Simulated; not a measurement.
**Li2O (111) on ZrC(111): work function and capacitance**

How does Li2O (111) on ZrC(111) act as a gate dielectric or work-function layer?

Program: an electronic-structure code. Level of theory: plane-wave DFT, PBEsol, built-in PAW. Results are calculated unless marked as measured.

Most raw output is cut from this account.

## Step 1: Set-up

The cell holds 7 atoms: 4 Zr and 3 C. Cell: a = 3.267 Å, b = 3.267 Å, c = 26.253 Å, α = 90.0°, β = 90.0°, γ = 120.0°. Vacuum lies along c.

## Step 2: The bare metal

The metal alone, strained to the film's lattice, gives the work function from which the change is counted. The dipole correction removes the false field that a one-sided slab makes across the periodic vacuum, so each face gets a flat vacuum level of its own.

File input.yaml:

```yaml
crystal:
  lattice:
    - [3.26683333, 0.0, 0.0]
    - [-1.63341666, 2.82916065, 0.0]
    - [0.0, 0.0, 26.2532156102]
  atoms:
    - { symbol: Zr, position: [0.66666667, 0.33333333, 0.3428151482] }
    - { symbol: C, position: [0.0, 0.0, 0.3952100988] }
    - { symbol: Zr, position: [0.33333333, 0.66666667, 0.4476050494] }
    - { symbol: C, position: [0.66666667, 0.33333333, 0.5] }
    - { symbol: Zr, position: [0.0, 0.0, 0.5523949506] }
    - { symbol: C, position: [0.33333333, 0.66666667, 0.6047899012] }
    - { symbol: Zr, position: [0.66666667, 0.33333333, 0.6571848518] }
kpoints:
  mp_grid: { grid: [12, 12, 1] }
hamiltonian:
  xc: pbesol
scf:
  occupations: { method: fermi_dirac, width: 0.1 }
  convergence: { dr2_threshold: 1.0e-09 }
efield:
  axis: 3
  dipole_correction: true
  ramp_position: 0.97
  ramp_width: 0.06
relax:
  f_tol: 0.01
  max_steps: 90
  constraints: [{ sites: [0, 1, 2] }]
output:
  write_potential: true
  write_density: true
  volumetric_format: npy
```

Command:

```bash
$ dft run input.yaml --threads 4 --pin off --max-ram 8192MiB --backend cpu --events-out ev --progress --plain --runs-dir out
```

Wall time 67 s (4 threads of Intel Xeon at 2.50GHz (Skylake/Cascade Lake), shared host); peak memory 0.65 GiB.

Step by step:

```tsv
step	energy less that of the first step (eV)	largest force component (eV/Å)
1	0.0000	2.0260
2	-0.2485	1.2619
3	-0.2799	0.8664
4	-0.3011	0.0638
5	-0.3013	0.0218
6	-0.3014	0.0006
```

The run keeps the 6 symmetry operations that it works with, so distortions that break them were not tested.

The atoms that moved most (Å):

```tsv
atom	dx	dy	dz	length
Zr7	0.000	0.000	-0.247	0.247
Zr5	0.000	0.000	-0.116	0.116
C4	0.000	0.000	-0.028	0.028
```

Numbers from this step:

```
energy at zero smearing        : -17258.1913 eV
work function, upper face      : 4.496 eV
work function, lower face      : 4.404 eV
dipole along the normal        : -0.004682 e·Å
step between the vacuum levels : 0.09167 eV
```

Running mean over 2.751 and then 2.667 Å of the planar mean; the ramp of the sawtooth is left out. The electron's electrostatic potential energy less the Fermi level by z:

```tsv
z (Å)	electron's electrostatic potential energy less the Fermi level (eV)
3.5	4.40
4.0	4.39
4.5	4.36
5.0	4.28
5.5	4.06
6.0	3.52
6.5	2.33
7.0	0.520
7.5	-1.65
8.0	-4.02
8.5	-6.29
9.0	-8.01
9.5	-9.02
10.0	-9.54
10.5	-9.77
11.0	-9.80
11.5	-9.86
12.0	-9.99
12.5	-10.1
13.0	-10.1
13.5	-10.1
14.0	-10.2
14.5	-10.2
15.0	-10.3
15.5	-10.4
16.0	-10.3
16.5	-9.72
17.0	-8.55
17.5	-6.66
18.0	-4.28
18.5	-1.77
19.0	0.508
19.5	2.36
20.0	3.56
20.5	4.13
21.0	4.36
21.5	4.45
22.0	4.48
22.5	4.49
23.0	4.49
```

The relaxation took 6 steps and lowered the energy by 0.30 eV; the largest force on the free atoms ends at 5.6e-4 eV/Å.

The work function of the upper face is 4.50 eV.

## Step 3: Film on the metal, relaxed, 10 atoms, units 1

System of this step: 1 unit of Li2O (111) on ZrC(111). The cell holds 10 atoms: 4 Zr, 3 C, 2 Li and 1 O. Cell: a = 3.267 Å, b = 3.267 Å, c = 30.132 Å, α = 90.0°, β = 90.0°, γ = 120.0°. Regions: metal, 7 atoms (4 Zr and 3 C); film, 3 atoms (2 Li and 1 O). Vacuum lies along c.

The structure is relaxed first, because levels and dipoles at a surface follow the positions of the outer atoms.

input.yaml, the sections that differ from step 2:

```yaml
crystal:
  lattice:
    - [3.26683333, 0.0, 0.0]
    - [-1.63341666, 2.82916065, 0.0]
    - [0.0, 0.0, 30.1320947321]
  atoms:
    - { symbol: Zr, position: [0.66666667, 0.33333333, 0.2986848435] }
    - { symbol: C, position: [0.0, 0.0, 0.3443350364] }
    - { symbol: Zr, position: [0.33333333, 0.66666667, 0.3899852292] }
    - { symbol: C, position: [0.66666667, 0.33333333, 0.435635422] }
    - { symbol: Zr, position: [0.0, 0.0, 0.4812856149] }
    - { symbol: C, position: [0.33333333, 0.66666667, 0.5269358077] }
    - { symbol: Zr, position: [0.66666667, 0.33333333, 0.5725860005] }
    - { symbol: Li, position: [3.3e-09, 0.9999999967, 0.6570540743] }
    - { symbol: O, position: [0.6666666633, 0.3333333367, 0.6791846154] }
    - { symbol: Li, position: [0.3333333333, 0.6666666667, 0.7013151565] }
# kpoints, hamiltonian, scf, efield, relax, output: as in step 2
```

Elapsed: 3.5 min, on 4 threads; peak memory 0.75 GiB.

Relaxation path:

```tsv
step	energy less that of the first step (eV)	largest force component (eV/Å)
1	0.0000	1.5226
2	-0.1969	1.0094
3	-0.2560	0.4119
4	-0.3072	0.2861
5	-0.3541	0.2902
6	-0.3925	0.1656
7	-0.4088	0.1702
8	-0.4112	0.0888
9	-0.4118	0.0143
10	-0.4118	0.0024
```

The run keeps the 6 symmetry operations that it works with, so distortions that break them were not tested.

The atoms that moved most (Å):

```tsv
atom	dx	dy	dz	length
O9	0.000	0.000	-1.005	1.005
Li10	0.000	0.000	-0.836	0.836
Li8	0.000	0.000	-0.699	0.699
Zr7	0.000	0.000	-0.219	0.219
Zr5	0.000	0.000	-0.116	0.116
C4	0.000	0.000	-0.018	0.018
C6	0.000	0.000	0.005	0.005
```

Numbers from this step:

| Property | Result |
| --- | --- |
| energy at zero smearing | -18227.8606 eV |
| work function, upper face | 2.943 eV |
| work function, lower face | 4.389 eV |
| dipole along the normal | 0.07384 e·Å |
| step between the vacuum levels | -1.446 eV |

Running mean over 2.751 and then 2.667 Å of the planar mean; the ramp of the sawtooth is left out. Electron's electrostatic potential energy less the Fermi level against z:

z (Å), electron's electrostatic potential energy less the Fermi level (eV) and a bar from the least value:
```
        4        4.4 ##############################
        5        4.3 ##############################
        6        3.5 ############################
        7        0.5 ######################
        8       -4.0 #############
        9       -8.0 ####
       10       -9.5 #
       11       -9.8 #
       12      -10.0 
       13      -10.1 
       14      -10.1 
       15      -10.1 
       16      -10.1 
       17       -9.3 ##
       18       -7.6 #####
       19       -5.9 #########
       20       -3.9 #############
       21       -1.6 ##################
       22        0.9 #######################
       23        2.3 ##########################
       24        2.8 ###########################
       25        2.9 ###########################
       26        2.9 ###########################
```

The relaxation took 10 steps and lowered the energy by 0.41 eV; the largest force on the free atoms ends at 0.0024 eV/Å.

The work function is now 2.94 eV, -1.55 eV from the bare metal.

## Step 4: Single point, 10 atoms, units 1, field 0.1 V/Å

A sawtooth potential applies the field, turning back in the middle of the vacuum. With the dipole correction the typed value is the field outside the slab. The induced dipole is small, so the SCF threshold is tight.

File input.yaml:

```yaml
crystal:
  lattice:
    - [3.2668333279, -2.9e-09, 0.0]
    - [-1.6334166614, 2.8291606533, 0.0]
    - [0.0, 0.0, 30.1320947321]
  atoms:
    - { symbol: Zr, position: [0.6666666667, 0.3333333333, 0.2986848435] }
    - { symbol: C, position: [0.0, 0.0, 0.3443350364] }
    - { symbol: Zr, position: [0.3333333333, 0.6666666667, 0.3899852292] }
    - { symbol: C, position: [0.6666666667, 0.3333333333, 0.4350269281] }
    - { symbol: Zr, position: [0.0, 0.0, 0.477449128] }
    - { symbol: C, position: [0.3333333333, 0.6666666667, 0.5271182243] }
    - { symbol: Zr, position: [0.6666666667, 0.3333333333, 0.5653338865] }
    - { symbol: Li, position: [0.0, 1.0, 0.6338529577] }
    - { symbol: O, position: [0.6666666667, 0.3333333333, 0.6458226897] }
    - { symbol: Li, position: [0.3333333333, 0.6666666667, 0.6735654749] }
kpoints:
  mp_grid: { grid: [12, 12, 1] }
hamiltonian:
  xc: pbesol
scf:
  occupations: { method: fermi_dirac, width: 0.1 }
  convergence: { dr2_threshold: 1.0e-10 }
efield:
  axis: 3
  dipole_correction: true
  ramp_position: 0.9384
  ramp_width: 0.0799
  amplitude: 0.1
output:
  write_potential: true
  write_density: true
  volumetric_format: npy
```

It took 52 s on 4 threads; peak memory 0.77 GiB; 2.6 min of CPU time.

Numbers from this step:

- energy at zero smearing: -18227.8723 eV
- dipole along the normal: 0.1584 e·Å

The dipole is 0.158 e·Å.

## Step 5: Atoms held, 10 atoms, units 1, field -0.1 V/Å

Changes to input.yaml since step 4:

```diff
@@ -28,3 +28,3 @@
   ramp_width: 0.0799
-  amplitude: 0.1
+  amplitude: -0.1
 output:
```

Elapsed: 59 s, on 4 threads; peak memory 0.76 GiB.

This step gave:

- energy at zero smearing: -18227.8574 eV
- dipole along the normal: -0.01108 e·Å

The dipole is -0.0111 e·Å.

## Step 6: Film on the metal, relaxed, 13 atoms, units 2

System of this step: 2 units of Li2O (111) on ZrC(111). The cell holds 13 atoms: 4 Zr, 3 C, 4 Li and 2 O. Cell: a = 3.267 Å, b = 3.267 Å, c = 32.799 Å, α = 90.0°, β = 90.0°, γ = 120.0°. Regions: metal, 7 atoms (4 Zr and 3 C); film, 6 atoms (4 Li and 2 O). Vacuum lies along c.

The next thickness, treated alike, to see whether the work function has settled and what the added layers screen.

File input.yaml:

```yaml
crystal:
  lattice:
    - [3.26683333, 0.0, 0.0]
    - [-1.63341666, 2.82916065, 0.0]
    - [0.0, 0.0, 32.7994529757]
  atoms:
    - { symbol: Zr, position: [0.66666667, 0.33333333, 0.2743948201] }
    - { symbol: C, position: [0.0, 0.0, 0.3163325908] }
    - { symbol: Zr, position: [0.33333333, 0.66666667, 0.3582703614] }
    - { symbol: C, position: [0.66666667, 0.33333333, 0.400208132] }
    - { symbol: Zr, position: [0.0, 0.0, 0.4421459026] }
    - { symbol: C, position: [0.33333333, 0.66666667, 0.4840836732] }
    - { symbol: Zr, position: [0.66666667, 0.33333333, 0.5260214438] }
    - { symbol: Li, position: [3.3e-09, 0.9999999967, 0.6036202989] }
    - { symbol: O, position: [0.6666666633, 0.3333333367, 0.6239511124] }
    - { symbol: Li, position: [0.3333333333, 0.6666666667, 0.6442819259] }
    - { symbol: Li, position: [0.6666666633, 0.3333333367, 0.6849435529] }
    - { symbol: O, position: [0.3333333333, 0.6666666667, 0.7052743664] }
    - { symbol: Li, position: [3.3e-09, 0.9999999967, 0.7256051799] }
kpoints:
  mp_grid: { grid: [12, 12, 1] }
hamiltonian:
  xc: pbesol
scf:
  occupations: { method: fermi_dirac, width: 0.1 }
  convergence: { dr2_threshold: 1.0e-09 }
efield:
  axis: 3
  dipole_correction: true
  ramp_position: 0.97
  ramp_width: 0.06
relax:
  f_tol: 0.01
  max_steps: 90
  constraints: [{ sites: [0, 1, 2] }]
output:
  dos: { projected: true, e_range: [-8, 6] }
  bader: true
  write_potential: true
  write_density: true
  volumetric_format: npy
  elf: true
```

Elapsed: 5.5 min, on 4 threads; peak memory 1 GiB.

The steps of the relaxation:

```tsv
step	energy less that of the first step (eV)	largest force component (eV/Å)
1	0.0000	1.5002
2	-0.1874	0.9758
3	-0.2414	0.4748
4	-0.2942	0.2090
5	-0.3408	0.2010
6	-0.3756	0.1549
7	-0.3856	0.1210
8	-0.3876	0.0855
9	-0.3882	0.0395
10	-0.3884	0.0027
```

The run keeps the 6 symmetry operations that it works with, so distortions that break them were not tested.

The atoms that moved most (Å):

```tsv
atom	dx	dy	dz	length
O12	0.000	0.000	-0.931	0.931
Li13	0.000	0.000	-0.903	0.903
O9	0.000	0.000	-0.899	0.899
Li10	0.000	0.000	-0.882	0.882
Li11	0.000	0.000	-0.872	0.872
Li8	0.000	0.000	-0.677	0.677
Zr7	0.000	0.000	-0.218	0.218
Zr5	0.000	0.000	-0.116	0.116
```

This step gave:

```
energy at zero smearing        : -19197.6878 eV
work function, upper face      : 2.059 eV
work function, lower face      : 4.387 eV
dipole along the normal        : 0.1189 e·Å
step between the vacuum levels : -2.328 eV
```

The density of states has structure finer than the step of the table below, so its rows give means over 0.5 eV, whole bins alone (the curve runs from -8 to 2 eV). Peaks (eV: height): -4.04: 19.2, -3.89: 22.5, -3.02: 13.4, -2.67: 17.9, -2.56: 13.7, -2.46: 14.1, 0.39: 17.8.

Table of density of states by energy, zero at the Fermi level; means over each step:

```tsv
energy (eV)	density of states (states/eV a cell)
-6.5	0
-6.0	2.33
-5.5	3.91
-5.0	7.54
-4.5	6.42
-4.0	11.1
-3.5	3.58
-3.0	8.05
-2.5	11.3
-2.0	4.45
-1.5	1.26
-1.0	2.05
-0.5	2.57
0.0	6.65
0.5	4.91
1.0	1.53
1.5	2.75
```

Projected DOS per atom over height of the atomic layer and energy from the Fermi level. Layers: Zr C Zr C Zr C Zr LiO Li Li O Li from below.

Ten even steps from '0' (0.00 states/eV) to '9' (4.22 states/eV), each cell a mean:
```
200000100000
100000000000
000000000000
400010300000
500000400000
200000100000
100000000000
000000000000
101100000000
233422200000
232435200000
131113100000
010000000070
111111110090
000000020040
000000040030
000000020010
000000020000
000000000000
000000000000
000000000000
000000000000
```
Columns: height of the atomic layer (Å) from 9 to 22.9 (not evenly spaced); rows upwards: energy from the Fermi level (eV) from -7.95 to 1.95.

Electrostatic potential energy in the ca plane at fractional y = 0.333, with atoms of Zr and C and O and Li within 0.2 Å of it. With pseudopotentials it is smooth inside the atoms' cores, unlike the true potential.

Values in eV, 5 rows by 16 columns, each cell a mean:
```
  3  -5  -5   3   3 -24 -20   3  -9   3  -5   4   6   6   7   7
  6 -25 -26   6   2 -44 -38  -2 -40  -2 -25   1   6   7   7   7
  3  -6  -6   3   3 -26 -21   3 -10   3  -6   4   6   6   7   7
 -7   1   0  -6   3   2   2   4   3   4   5   5   5   6   7   7
 -7   1   0  -7   3   2   2   4   3   4   6   5   5   6   7   7
```
Columns run along c (16.0 Å, from fractional 0.35 to 0.83 of the cell; values clipped at the 3rd and 97th percentile), rows up along a (3.3 Å). Atoms in or near the plane, at fractional coordinates: C at (0.40, 0.67), Zr at (0.52, 0.67), O at (0.60, 0.67), Li at (0.66, 0.67).

Valence density in the ca plane at fractional y = 0.333, with atoms of Zr and C and O and Li within 0.2 Å of it. It is the smooth field of the valence electrons, not physical close to the nuclei.

Ten steps, logarithmic in the rise over the least value, from '0' (0.0 e/Å³) to '9' (6.7 e/Å³), each cell a mean:
```
33323334554333233466642235553212222110000000
32222346665432223688873357985337741100000000
42222356766432223788874368996359961100000000
32222345665432223688863357875336731100000000
33333334554333333456642234543212222210000000
44444433333444344433322112221112333210000000
44445543233454444433221111111112344321000000
44344433333444334433322122222112333210000000
```
Columns run along c (16.0 Å, from fractional 0.31 to 0.80 of the cell), rows up along a (3.3 Å). Atoms in or near the plane, at fractional coordinates: C at (0.40, 0.67), Zr at (0.52, 0.67), O at (0.60, 0.67), Li at (0.66, 0.67).

ELF in the ca plane at fractional y = 0.333, with atoms of Zr and C and O and Li within 0.2 Å of it. It is the smooth field of the valence electrons, not physical close to the nuclei.

Values, 5 rows by 16 columns, each cell a mean:
```
0.30 0.18 0.55 0.69 0.26 0.26 0.42 0.59 0.25 0.75 0.49 0.15 0.18 0.10 0.04 0.13
0.17 0.28 0.65 0.46 0.49 0.19 0.55 0.55 0.38 0.62 0.58 0.69 0.15 0.05 0.04 0.14
0.28 0.18 0.56 0.69 0.26 0.27 0.44 0.61 0.25 0.76 0.50 0.17 0.18 0.10 0.04 0.13
0.58 0.26 0.23 0.29 0.25 0.42 0.44 0.22 0.17 0.23 0.12 0.33 0.55 0.16 0.05 0.13
0.58 0.25 0.22 0.28 0.27 0.43 0.45 0.22 0.17 0.20 0.10 0.34 0.55 0.16 0.05 0.13
```
Columns run along c (16.0 Å, from fractional 0.31 to 0.80 of the cell), rows up along a (3.3 Å). Atoms in or near the plane, at fractional coordinates: C at (0.40, 0.67), Zr at (0.52, 0.67), O at (0.60, 0.67), Li at (0.66, 0.67).

The relaxation took 10 steps and lowered the energy by 0.39 eV; the largest force on the free atoms ends at 0.0027 eV/Å.

The work function is now 2.06 eV, -2.44 eV from the bare metal.

## Step 7: Atoms held, 13 atoms, units 2, field 0.1 V/Å

File input.yaml:

```yaml
crystal:
  lattice:
    - [3.2668333279, -2.9e-09, 0.0]
    - [-1.6334166614, 2.8291606533, 0.0]
    - [0.0, 0.0, 32.7994529757]
  atoms:
    - { symbol: Zr, position: [0.6666666667, 0.3333333333, 0.2743948201] }
    - { symbol: C, position: [0.0, 0.0, 0.3163325908] }
    - { symbol: Zr, position: [0.3333333333, 0.6666666667, 0.3582703614] }
    - { symbol: C, position: [0.6666666667, 0.3333333333, 0.3996389924] }
    - { symbol: Zr, position: [0.0, 0.0, 0.4386238777] }
    - { symbol: C, position: [0.3333333333, 0.6666666667, 0.4841932313] }
    - { symbol: Zr, position: [0.6666666667, 0.3333333333, 0.5193856855] }
    - { symbol: Li, position: [0.0, 1.0, 0.5829741212] }
    - { symbol: O, position: [0.6666666667, 0.3333333333, 0.5965375332] }
    - { symbol: Li, position: [0.3333333333, 0.6666666667, 0.6174035254] }
    - { symbol: Li, position: [0.6666666667, 0.3333333333, 0.658350107] }
    - { symbol: O, position: [0.3333333333, 0.6666666667, 0.6768918096] }
    - { symbol: Li, position: [0.0, 1.0, 0.69808811] }
kpoints:
  mp_grid: { grid: [12, 12, 1] }
hamiltonian:
  xc: pbesol
scf:
  occupations: { method: fermi_dirac, width: 0.1 }
  convergence: { dr2_threshold: 1.0e-10 }
efield:
  axis: 3
  dipole_correction: true
  ramp_position: 0.9414
  ramp_width: 0.0754
  amplitude: 0.1
output:
  write_potential: true
  write_density: true
  volumetric_format: npy
```

Elapsed: 58 s, on 4 threads; peak memory 0.93 GiB; 3.2 min of CPU time.

The dipole is 0.222 e·Å.

## Step 8: Atoms held, 13 atoms, units 2, field -0.1 V/Å

Changes to input.yaml since step 7:

```diff
@@ -31,3 +31,3 @@
   ramp_width: 0.0754
-  amplitude: 0.1
+  amplitude: -0.1
 output:
```

It took 67 s on 4 threads; peak memory 0.93 GiB.

The dipole is 0.0154 e·Å.

(Part 1 of 2 ends here.)

[Logs are printed without paths, hosts, clocks, repeated set-up lines and the standing remarks that a program may print on its own settings, such as how far it seeks lower states.]

[Hosts, paths, dates, database ids (printed as entryN), source tags and the programs' standing remarks are cut or masked in the printed files.]

[Maps of the electrostatic potential energy from the program leave out the sawtooth potential of an applied field or a dipole correction, so their vacuum need not be flat; planar profiles and work functions include it.]
